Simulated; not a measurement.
**The 1T-MgBrI bilayer (AA) between two gates**

The cell holds 6 atoms: 2 I, 2 Mg and 2 Br. Its edges and angles: a = 4.017 Å, b = 4.017 Å, c = 48.110 Å, α = 90.0°, β = 90.0°, γ = 120.0°. Regions: layer 1: 1T-MgBrI, 3 atoms (1 I, 1 Mg and 1 Br); layer 2: 1T-MgBrI, 3 atoms (1 I, 1 Mg and 1 Br). Vacuum lies along c.

```xyz
6
Lattice="4.0169 0.0000 0.0000 -2.0084 3.4787 0.0000 0.0000 0.0000 48.1104" Properties=species:S:1:pos:R:3
I     2.0084    1.1596   19.1500
Mg    0.0000    0.0000   20.8727
Br    0.0000    2.3191   22.3045
I     2.0084    1.1596   25.8040
Mg    0.0000    0.0000   27.5266
Br    0.0000    2.3191   28.9604
```

* method: plane-wave DFT, r2SCAN-D4, built-in PAW (and 1 further level or step)
* program: unnamed code
* settings of one run: cutoff 500 eV, 24×24×1 k-mesh, Fermi-Dirac occupations, smearing width 0.02585 eV, 2 layers, stack 1T-MgBrI bilayer (AA), gates two, opposite, displacement field 0, PAW set soft 2, distance from the layer to a gate 6 Å
* cost: 9 runs, 23 min in all on 4 threads of Arm Neoverse V2, shared host (the runs of this entry)
* notes: The program’s warnings: xc potential rough in thin density. Spin-orbit coupling is left out, which matters for the bands of elements this heavy.
* gap with uncharged gates: 4.17 eV
* electrostatic distance between the gates: 12.5 Å
* geometric distance between the gates: 21.8 Å
* gap at 3.62 V/nm: 3.74 eV

The gap goes from 4.17 to 3.74 eV at 3.6 V/nm. The layers screen the field: the voltage is that of a vacuum gap 9.3 Å narrower than the real distance.

[Logs are printed without paths, hosts, clocks, repeated set-up lines and the standing remarks that a program may print on its own settings, such as how far it seeks lower states.]

[Hosts, paths, dates, database ids (printed as entryN), source tags and the programs' standing remarks are cut or masked in the printed files.]

[Maps of the electrostatic potential energy from the program leave out the sawtooth potential of an applied field or a dipole correction, so their vacuum need not be flat; planar profiles and work functions include it.]
